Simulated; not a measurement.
**SrBe3 (built on the sites of a database entry of Ca3Pb): phonons up a ladder of methods**

Aim: how much do the phonons of SrBe3 (built on the sites of a database entry of Ca3Pb) hang on the functional and the potentials, and what does each cost?

Calculated with an electronic-structure code; DFT PBEsol, scalar-relativistic, plane waves, PAW, in the first sound run; inputs show where later runs differ.

The structure was built from a prototype and need not be the compound's stable phase.

## Step 1: The structure

Symmetry: Pm-3m, No. 221, cubic system. Conventional cell: a = 4.236 Å, b = 4.236 Å, c = 4.236 Å, α = 90.00°, β = 90.00°, γ = 90.00°. Nearest to Be lie 4 Sr at 3.00 Å and 8 Be at 3.00 Å. Nearest to Sr lie 12 Be at 3.00 Å. Farther neighbours are not listed.

## Step 2: Relaxation

Harmonic phonons are second derivatives at a point where the forces vanish, and they are wanted at zero stress, so atoms and cell are relaxed first.

Input file input.yaml:

```yaml
crystal:
  lattice:
    - [4.23572, 0.0, 0.0]
    - [0.0, 4.23572, 0.0]
    - [0.0, 0.0, 4.23572]
  atoms:
    - { symbol: Be, position: [0.0, 0.5, 0.5] }
    - { symbol: Be, position: [0.5, 0.5, 0.0] }
    - { symbol: Be, position: [0.5, 0.0, 0.5] }
    - { symbol: Sr, position: [0.0, 0.0, 0.0] }
kpoints:
  mp_grid: { grid: [10, 10, 10] }
hamiltonian:
  xc: pbesol
scf:
  occupations: { method: gaussian, width: 0.1 }
output:
  forces: true
  stress: true
  eigenvalues: true
  write_density: true
  write_potential: true
  elf: true
  volumetric_format: npy
relax:
  adjacent_minimum: "off"
  f_tol: 0.005
  max_steps: 80
  cell: { stress_tol: 0.05 }
```

Started as:

```console
$ dft run input.yaml --threads 8 --pin off --max-ram 14336MiB --backend cpu --events-out ev --progress --plain --runs-dir out
```

Numbers of over 12 decimals in the logs are rounded to 6 here.

The log of the run:

```text
Engine: dft, aarch64-unknown-linux-gnu
Pseudopotentials: kind: paw
Pseudopotential: Be, paw, valence charge 2, recommended cutoff 420 eV (normal), Be.paw
Pseudopotential: Sr, paw, valence charge 10, recommended cutoff 420 eV (normal), Sr.paw
Functional definition: PBEsol
  exchange = pbesol_x
  correlation = pbesol_c
Crystal: 4 atoms, lattice volume = 75.994 Å³
Basis set: ecut = 420 eV, 1503 PW (Γ), exchange–correlation on 60×60×60 points (8 copies of the dense FFT grid, shifted against one another)
Bands: 12, of which v1, the nominal top of the filled ones, is band 8 counted from 1 (7 counted from 0)
Symmetry: 48 space group operations
Space group: Pm-3m (ITA 221), of the structure as read, at distance tolerance 4.2e-5 Å
k-points: 56 of 1000
Non-local potential: Be, projectors of the file, l = 0: 2, l = 1: 2, l = 2: 1
Non-local potential: Sr, projectors of the file, l = 0: 3, l = 1: 2, l = 2: 2
PAW form: soft (Blöchl's): semilocal exchange-correlation on the pseudo side does not see the compensation charge
PAW frozen core: Be, regenerated for the run's functional, and the local potential with it (the file was generated under x = pbe(κ = 0.804, μ = 0.219515), c = pbe(β = 0.066725))
PAW frozen core: Sr, regenerated for the run's functional, and the local potential with it (the file was generated under x = pbe(κ = 0.804, μ = 0.219515), c = pbe(β = 0.066725))
PAW one-centre angular grid: Be, 110 points (default); XC on 64 Gauss nodes
PAW one-centre angular grid: Sr, 110 points (default); XC on 64 Gauss nodes
Initial density: superposition of atomic densities (neutral atoms: chi_scale 0, normalization atom), corrected by the library's trained network
Initial wavefunctions: pseudopotential atomic-orbital guess
Functional: x = pbesol(κ = 0.804, μ = 0.123457), c = pbesol(β = 0.046)
SCF iter   1: F=—  HF=-3758.927492 eV  |F-HF|=—  |Δ(HF+E_count)|=         —  Δρ=2.39e-3  dr2=4.56e-3  ethr=1.77e-3  ⟨swp⟩=6.4  Hψ=5084  notcnv=0
preconditioner: auto → Kerker (q_TF=auto, 2.104 Å⁻¹)  [metal: Δε(μ)=0.021 eV  Ē_g=4.264 eV  σ=0.100 eV  W_gap=0.12  n_scr=18 (ndim 8)  ℏωp=12.0 eV  f_vac=0.000  D(μ)=3.11/eV (n_scr^D=26)]
SCF iter   2: F=—  HF=-3758.926156 eV  |F-HF|=—  |Δ(HF+E_count)|=   1.34e-3  Δρ=1.21e-3  dr2=1.43e-3  ethr=2.85e-5  ⟨swp⟩=2.4  Hψ=1455  notcnv=0
SCF iter   3: F=—  HF=-3758.925851 eV  |F-HF|=—  |Δ(HF+E_count)|=   3.05e-4  Δρ=2.64e-4  dr2=1.15e-4  ethr=8.91e-6  ⟨swp⟩=2.1  Hψ=1070  notcnv=0
SCF iter   4: F=—  HF=-3758.925816 eV  |F-HF|=—  |Δ(HF+E_count)|=   3.46e-5  Δρ=6.85e-5  dr2=3.41e-6  ethr=7.21e-7  ⟨swp⟩=2.4  Hψ=879  notcnv=0
SCF iter   5: F=—  HF=-3758.925670 eV  |F-HF|=—  |Δ(HF+E_count)|=   1.46e-4  Δρ=1.29e-5  dr2=1.05e-7  ethr=2.13e-8  ⟨swp⟩=2.9  Hψ=1181  notcnv=0
SCF iter   6: F=-3758.925670 eV  HF=-3758.925670 eV  |F-HF|=6.87e-10  |Δ(HF+E_count)|=   2.02e-8  Δρ=2.62e-6  dr2=4.21e-9  ethr=6.25e-10  ⟨swp⟩=9.8  Hψ=5017  notcnv=0
SCF 1 converged in 6 iterations: F = -3758.925670 eV  dr2 = 4.21e-9
  greatest PAW one-centre occupation: 0.987 electrons in one spin orbital (limit 2), on the Sr atom at site 3 (counted from 0), in its partial waves of l = 0
relax step   1: F+E_penalty+E_count = -3758.92567028 eV  Δ(F+E_penalty+E_count) = +0.000e0 eV  max|allowed force component| = 9.162e-31 eV/Å  Δτ_max = 0.0000 Å  P = -1.472 GPa  Ω = 75.994 Å³  (6 SCF iters, dr2 threshold 1.00e-7 eV, accepted)
Crystal: 4 atoms, lattice volume = 71.398 Å³
Basis set: ecut = 420 eV, 1365 PW (Γ), exchange–correlation on 60×60×60 points (8 copies of the dense FFT grid, shifted against one another)
Initial density: handed on by an earlier stage of this run
Initial wavefunctions: those handed on with the density
iter 1 solved again at ethr=4.83e-6 eV; its pass at ethr=3.10e-3 eV (dr2=7.73e-4 eV) is discarded
SCF iter   1: F=—  HF=-3758.930183 eV  |F-HF|=—  |Δ(HF+E_count)|=         —  Δρ=9.72e-4  dr2=8.44e-4  ethr=4.83e-6  ⟨swp⟩=2.9  Hψ=6002  notcnv=0
preconditioner: auto → none  [metal: Δε(μ)=0.015 eV  Ē_g=10.349 eV  σ=0.100 eV  W_gap=0.08  n_scr=6 (ndim 8)  ℏωp=16.4 eV  f_vac=0.000  D(μ)=3.51/eV (n_scr^D=26)]
SCF iter   2: F=—  HF=-3758.929929 eV  |F-HF|=—  |Δ(HF+E_count)|=   2.54e-4  Δρ=4.48e-4  dr2=1.08e-4  ethr=4.83e-6  ⟨swp⟩=2.0  Hψ=853  notcnv=0
SCF iter   3: F=—  HF=-3758.929719 eV  |F-HF|=—  |Δ(HF+E_count)|=   2.10e-4  Δρ=9.62e-5  dr2=8.36e-6  ethr=6.72e-7  ⟨swp⟩=2.6  Hψ=1082  notcnv=0
SCF iter   4: F=-3758.929717 eV  HF=-3758.929717 eV  |F-HF|=3.35e-9  |Δ(HF+E_count)|=   1.96e-6  Δρ=2.00e-5  dr2=1.97e-7  ethr=2.50e-9  ⟨swp⟩=9.5  Hψ=5980  notcnv=0
SCF 2 converged in 4 iterations: F = -3758.929717 eV  dr2 = 1.97e-7
relax step   2: F+E_penalty+E_count = -3758.92971741 eV  Δ(F+E_penalty+E_count) = -4.047e-3 eV  max|allowed force component| = 1.808e-30 eV/Å  Δτ_max = 0.0000 Å  P = +1.332 GPa  Ω = 71.398 Å³  energy of the carried Pulay correction = +2.745e-4 eV  (4 SCF iters, dr2 threshold 4.00e-7 eV, accepted)
Crystal: 4 atoms, lattice volume = 73.510 Å³
Basis set: ecut = 420 eV, 1419 PW (Γ), exchange–correlation on 60×60×60 points (8 copies of the dense FFT grid, shifted against one another)
iter 1 solved again at ethr=1.17e-6 eV; its pass at ethr=3.10e-3 eV (dr2=1.87e-4 eV) is discarded
SCF iter   1: F=—  HF=-3758.938105 eV  |F-HF|=—  |Δ(HF+E_count)|=         —  Δρ=4.58e-4  dr2=1.87e-4  ethr=1.17e-6  ⟨swp⟩=2.7  Hψ=5858  notcnv=0
preconditioner: auto → none  [metal: Δε(μ)=0.029 eV  Ē_g=4.325 eV  σ=0.100 eV  W_gap=0.16  n_scr=6 (ndim 8)  ℏωp=12.2 eV  f_vac=0.000  D(μ)=3.28/eV (n_scr^D=26)]
SCF iter   2: F=—  HF=-3758.937879 eV  |F-HF|=—  |Δ(HF+E_count)|=   2.26e-4  Δρ=2.07e-4  dr2=2.48e-5  ethr=1.17e-6  ⟨swp⟩=2.1  Hψ=852  notcnv=0
SCF iter   3: F=—  HF=-3758.937874 eV  |F-HF|=—  |Δ(HF+E_count)|=   5.43e-6  Δρ=3.88e-5  dr2=1.55e-6  ethr=1.55e-7  ⟨swp⟩=2.4  Hψ=1074  notcnv=0
SCF iter   4: F=-3758.937874 eV  HF=-3758.937874 eV  |F-HF|=2.62e-9  |Δ(HF+E_count)|=   3.79e-7  Δρ=9.47e-6  dr2=4.93e-8  ethr=2.50e-9  ⟨swp⟩=11.9  Hψ=5899  notcnv=0
SCF 3 converged in 4 iterations: F = -3758.937874 eV  dr2 = 4.93e-8
relax step   3: F+E_penalty+E_count = -3758.93787356 eV  Δ(F+E_penalty+E_count) = -8.156e-3 eV  max|allowed force component| = 1.520e-31 eV/Å  Δτ_max = 0.0000 Å  P = -0.048 GPa  Ω = 73.510 Å³  energy of the carried Pulay correction = +1.463e-4 eV  (4 SCF iters, dr2 threshold 4.00e-7 eV, accepted)
[...]
relax step   4: F+E_penalty+E_count = -3758.93774570 eV  Δ(F+E_penalty+E_count) = +1.279e-4 eV  max|allowed force component| = 1.356e-31 eV/Å  Δτ_max = 0.0000 Å  P = -0.050 GPa  Ω = 73.510 Å³  stress off target by 5.04e-2 GPa  SCF on the basis re-selected at this cell (its energy is not comparable with the rows above)  (4 SCF iters)
[...]
relax step   5: F+E_penalty+E_count = -3758.93776347 eV  Δ(F+E_penalty+E_count) = -1.776e-5 eV  max|allowed force component| = 1.315e-30 eV/Å  Δτ_max = 0.0000 Å  P = -0.001 GPa  Ω = 73.430 Å³  energy of the carried Pulay correction = +4.900e-6 eV  (3 SCF iters, dr2 threshold 6.36e-9 eV, accepted)
iter 1 solved again at ethr=2.26e-7 eV; its pass at ethr=3.10e-3 eV (dr2=3.62e-5 eV) is discarded
SCF iter   1: F=—  HF=-3758.937930 eV  |F-HF|=—  |Δ(HF+E_count)|=         —  Δρ=2.16e-6  dr2=3.25e-9  ethr=2.26e-7  ⟨swp⟩=3.7  Hψ=7276  notcnv=0
eigensolver tolerance schedule: the retry pair's looser diagonalisation over-reported the residual by 11141.67 of it (diagonalisation noise at 4.37 of the residual, at the tolerance the schedule requests for it); recorded, not acted on — ethr = c·dr2/N_el stays at c = 1.0e-1
SCF iter   2: F=—  HF=-3758.937758 eV  |F-HF|=—  |Δ(HF+E_count)|=   1.72e-4  Δρ=1.07e-6  dr2=6.24e-10  ethr=2.03e-11  ⟨swp⟩=3.8  Hψ=1687  notcnv=0
SCF iter   3: F=—  HF=-3758.937758 eV  |F-HF|=—  |Δ(HF+E_count)|=  2.55e-11  Δρ=4.52e-7  dr2=9.48e-11  ethr=3.90e-12  ⟨swp⟩=2.0  Hψ=1065  notcnv=0
SCF iter   4: F=-3758.937758 eV  HF=-3758.937758 eV  |F-HF|=3.18e-12  |Δ(HF+E_count)|=  2.14e-11  Δρ=4.09e-8  dr2=1.88e-12  ethr=1.00e-12  ⟨swp⟩=7.9  Hψ=3962  notcnv=0
SCF 6 converged in 4 iterations: F = -3758.937758 eV  dr2 = 1.88e-12
relax step   6: F+E_penalty+E_count = -3758.93775759 eV  Δ(F+E_penalty+E_count) = +5.877e-6 eV  max|allowed force component| = 1.003e-30 eV/Å  Δτ_max = 0.0000 Å  P = -0.002 GPa  Ω = 73.430 Å³  stress off target by 1.51e-3 GPa  SCF on the basis re-selected at this cell (its energy is not comparable with the rows above)  (4 SCF iters)
basis re-selected at this cell: Δ(F+E_penalty+E_count) = +5.877e-6 eV, ΔP = -0.000 GPa vs the last step (what re-selecting the basis moved, of the pressure what is left beyond the Pulay correction that the steps carried, after the strain that the cell walked since its last selection, with what the two solves' SCF thresholds leave and, on support functions, any second-order correction that the steps lacked; it is no m [...]
SCF converged after 4 iterations
Free energy (F): -3758.937758 eV
Harris-Foulkes:  -3758.937758 eV  (|F-HF|=3.18e-12)
Internal energy: -3758.921311 eV  (E = F + TS)
E sigma→0 (E₀):  -3758.929534 eV
Entropy (-TS):   -0.016447 eV (-4.112 meV/atom)
Fermi energy:    5.558154 eV
--- Per-component energies (eV) ---
  E_band       = -93.494856
  E_kinetic    = 294.176110
  E_local      = -737.728975  (includes V_loc(G=0)·N_el)
  E_nonlocal   = 219.111870
  E_hartree    = 196.277501
  E_xc         = -224.369803
  E_vxc        = -216.121371  (∫ρ·V_xc dr)
  E_paw        = -2815.958026  (= ΣΔE_a)
  E_vpaw       = -45.487478  (= ΣTr[D̂ρ^β])
  E_aug_tail   = -0.000002  (compensation charges beyond the density's cutoff)
  E_ewald      = -690.592926
  E_core_change = 0.162941  (= ΣΔE_core)
  E_smearing   = -0.016447  (= −TS)
  E_closure    = 0.000000  (closes the sum)
  Σ components = -3758.937758   (vs F -3758.937758, Δ=0.00e0)
--- Forces (eV/Å), atoms counted from 1 ---
  atom   1  Be     0.00000000     0.00000000     0.00000000
  atom   2  Be     0.00000000     0.00000000     0.00000000
  atom   3  Be    -0.00000000    -0.00000000    -0.00000000
  atom   4  Sr    -0.00000000     0.00000000    -0.00000000
  max |Σ_I F_I| component: 2.30e-30 eV/Å
--- Stress (GPa, compression-positive) ---
       -0.001507       0.000000       0.000000
        0.000000      -0.001507       0.000000
        0.000000       0.000000      -0.001507
  P = ⅓ Tr σ = -0.0015 GPa (-0.015 kbar)
--- Band table (eV; the first three rows and the last of 56) ---
  k-point 0: bands = [... 4 lower, -0.7616, 5.2796, 5.2796, 5.9293, 5.9293, 5.9293, 10.3382, 10.3382]
  k-point 1: bands = [... 4 lower, -0.6657, 4.7240, 5.3202, 5.9116, 5.9116, 6.4147, 9.5899, 9.5899]
  k-point 2: bands = [... 4 lower, -0.3863, 3.8686, 5.4358, 5.8532, 5.8532, 7.1506, 9.0119, 9.0119]
  k-point 55: bands = [... 4 lower, 3.5506, 3.5506, 3.5506, 3.6072, 5.3847, 5.3847, 5.3847, 11.3004]
--- Relaxed structure (4 steps of the walk, 4 accepted, 2 SCFs on fresh bases) ---
  F+E_penalty+E_count = -3758.93775759 eV   max|allowed force component| = 1.003e-30 eV/Å   (the final SCF, on the basis selected at the relaxed cell)
  cell:  # Å, volume = 73.4304 Å³
    - [4.187538, 0, 0]
    - [0, 4.187538, 0]
    - [0, 0, 4.187538]
  atoms:
    - { symbol: Be, position: [0, 0.500000, 0.500000] }
    - { symbol: Be, position: [0.500000, 0.500000, 0] }
    - { symbol: Be, position: [0.500000, 0, 0.500000] }
    - { symbol: Sr, position: [0, 0, 0] }
```

Elapsed: 2.9 s, on 8 threads of Arm Neoverse V2, shared host; peak memory 0.42 GiB.

The steps of the relaxation:

```csv
step,energy less that of the first step (eV),largest force component (eV/Å),pressure (GPa),volume (Å³)
1,0.0000,0.0000,-1.47,75.99
2,-0.0040,0.0000,1.33,71.40
3,-0.0122,0.0000,-0.05,73.51
4*,-0.0121,0.0000,-0.05,73.51
5,-0.0121,0.0000,0.00,73.43
6*,-0.0121,0.0000,0.00,73.43
```

Relaxation steps marked * repeat the geometry before them on a plane-wave basis chosen anew for their cell, so energy and pressure can jump there.

Forces are held to the 48 operations that the run works with; a distortion that breaks them can't arise in this run.

```csv
"conventional cell, symmetrised",before,after,change
a (Å),4.236,4.188,-1.1 %
b (Å),4.236,4.188,-1.1 %
c (Å),4.236,4.188,-1.1 %
volume (Å³/atom),19.00,18.36,-3.4 %
```

The relaxed structure:

```xyz
4
Lattice="4.1875 0.0000 0.0000 0.0000 4.1875 0.0000 0.0000 0.0000 4.1875" Properties=species:S:1:pos:R:3 pbc="T T T"
Be    0.0000    2.0938    2.0938
Be    2.0938    2.0938    0.0000
Be    2.0938    0.0000    2.0938
Sr    0.0000    0.0000    0.0000
```

This step gave:

- pressure: -0.001507 GPa
- volume per atom: 18.36 Å³
- gap on the k-mesh: 0 eV

Electrostatic potential energy in the ac plane at fractional y = 0.000, with atoms of Be and Sr within 0.2 Å of it. With pseudopotentials it is smooth inside the atoms' cores, unlike the true potential.

Ten even steps from '0' (-110 eV) to '9' (8 eV), each cell a mean:
```
00589999999830
24789999999863
78999999999988
99999999999999
99999988899999
99999866789999
99999755689999
99999865689999
99999987899999
99999999999999
88999999999988
46899999999975
01689999999840
00489999999720
```
Columns run along a (4.2 Å; values clipped at the 3rd and 97th percentile), rows up along c (4.2 Å). Atoms in or near the plane, at fractional coordinates: Be at (0.50, 0.50), Sr at (0.00, 0.00).

Valence density in the ac plane at fractional y = 0.000, with atoms of Be and Sr within 0.2 Å of it. It is the smooth field of the valence electrons, not physical close to the nuclei.

Ten even steps from '_' (0.1 e/Å³) to '@' (2.6 e/Å³), each cell a mean:
```
%%@@**::______________--%%@@
@@%%==..______________::++%%
----..__________________::--
..__________________________
____________________________
____________________________
____________________________
____________________________
____________________________
____________________________
--::..__________________..::
##**::..______________..==**
@@@@**::______________--%%@@
++@@##--____________..--@@%%
```
Columns run along a (4.2 Å), rows up along c (4.2 Å). Atoms in or near the plane, at fractional coordinates: Be at (0.50, 0.50), Sr at (0.00, 0.00).

ELF in the ac plane at fractional y = 0.000, with atoms of Be and Sr within 0.2 Å of it. It is the smooth field of the valence electrons, not physical close to the nuclei.

Values, 14 rows by 14 columns, each cell a mean:
```
0.30 0.62 0.84 0.67 0.16 0.11 0.28 0.35 0.20 0.10 0.32 0.75 0.80 0.51
0.76 0.82 0.79 0.47 0.11 0.16 0.40 0.47 0.30 0.13 0.20 0.59 0.84 0.80
0.78 0.73 0.45 0.17 0.14 0.33 0.60 0.65 0.51 0.27 0.11 0.23 0.59 0.75
0.38 0.30 0.14 0.11 0.29 0.52 0.68 0.71 0.64 0.46 0.19 0.11 0.20 0.32
0.09 0.10 0.17 0.32 0.54 0.58 0.46 0.41 0.51 0.59 0.46 0.27 0.13 0.10
0.18 0.22 0.38 0.56 0.63 0.43 0.11 0.06 0.20 0.51 0.64 0.51 0.30 0.20
0.31 0.37 0.55 0.68 0.65 0.29 0.00 0.00 0.06 0.41 0.71 0.65 0.47 0.35
0.25 0.30 0.48 0.63 0.65 0.35 0.03 0.00 0.11 0.46 0.68 0.60 0.40 0.28
0.10 0.12 0.21 0.38 0.58 0.55 0.35 0.29 0.43 0.58 0.52 0.33 0.16 0.11
0.19 0.14 0.10 0.16 0.39 0.58 0.65 0.65 0.63 0.54 0.29 0.14 0.11 0.16
0.72 0.63 0.34 0.14 0.16 0.38 0.63 0.68 0.56 0.32 0.11 0.17 0.47 0.67
0.84 0.84 0.70 0.34 0.10 0.21 0.48 0.55 0.38 0.17 0.14 0.45 0.79 0.84
0.45 0.69 0.84 0.63 0.14 0.12 0.30 0.37 0.22 0.10 0.30 0.73 0.82 0.62
0.07 0.45 0.84 0.72 0.19 0.10 0.25 0.31 0.18 0.09 0.38 0.78 0.76 0.30
```
Columns run along a (4.2 Å), rows up along c (4.2 Å). Atoms in or near the plane, at fractional coordinates: Be at (0.50, 0.50), Sr at (0.00, 0.00).

In this step the volume went from 19.00 to 18.36 Å³/atom.

## Step 3: Tight relaxation

Phonons need a cell at rest on their own settings, so the relaxation is repeated with tight tolerances on forces and stress, using the mesh and the filling of the phonon run that follows.

Input file input.yaml:

```yaml
crystal:
  lattice:
    - [4.1875375572, 0.0, 0.0]
    - [0.0, 4.1875375572, 0.0]
    - [0.0, 0.0, 4.1875375572]
  atoms:
    - { symbol: Be, position: [0.0, 0.5, 0.5] }
    - { symbol: Be, position: [0.5, 0.5, 0.0] }
    - { symbol: Be, position: [0.5, 0.0, 0.5] }
    - { symbol: Sr, position: [0.0, 0.0, 0.0] }
kpoints:
  mp_grid: { grid: [10, 10, 10] }
hamiltonian:
  xc: pbesol
scf:
  occupations: { method: methfessel_paxton, width: 0.2 }
output:
  forces: true
  stress: true
  eigenvalues: true
relax:
  adjacent_minimum: "off"
  f_tol: 0.001
  max_steps: 60
  cell: { stress_tol: 0.01 }
```

The log of the run:

```text
[...]
Crystal: 4 atoms, lattice volume = 73.430 Å³
Basis set: ecut = 420 eV, 1365 PW (Γ), exchange–correlation on 60×60×60 points (8 copies of the dense FFT grid, shifted against one another)
Bands: 12, of which v1, the nominal top of the filled ones, is band 8 counted from 1 (7 counted from 0)
Symmetry: 48 space group operations
[...]
k-points: 56 of 1000
[...]
--- Relaxed structure (1 steps of the walk, 1 accepted, 1 SCFs on fresh bases) ---
[...]
cell:  # Å, volume = 73.4304 Å³
    - [4.1875375572, 0.0, 0.0]
    - [0.0, 4.1875375572, 0.0]
    - [0.0, 0.0, 4.1875375572]
  atoms:
    - { symbol: Be, position: [0.0, 0.500000, 0.500000] }
    - { symbol: Be, position: [0.500000, 0.500000, 0.0] }
    - { symbol: Be, position: [0.500000, 0.0, 0.500000] }
    - { symbol: Sr, position: [0.0, 0.0, 0.0] }
[key lines of the parts left out:]
SCF converged after 4 iterations
Free energy (F): -3758.928953 eV
Fermi energy:    5.560049 eV
P = ⅓ Tr σ = -0.0087 GPa (-0.087 kbar)
```

The job ended after 1.1 s (8 threads; peak memory 0.41 GiB).

Little changed from the start: no atom moved by 0.005 Å and no cell edge by 0.1 %.

This step gave:

| Item | Value |
| --- | --- |
| pressure | -0.008694 GPa |

The forces vanish by symmetry and the pressure is -0.009 GPa, within the tolerances set. The cell now holds 18.36 Å³/atom.

(Continued in part 2 of 4.)

[Logs are printed without paths, hosts, clocks, repeated set-up lines and the standing remarks that a program may print on its own settings, such as how far it seeks lower states.]

[Hosts, paths, dates, database ids (printed as entryN), source tags and the programs' standing remarks are cut or masked in the printed files.]
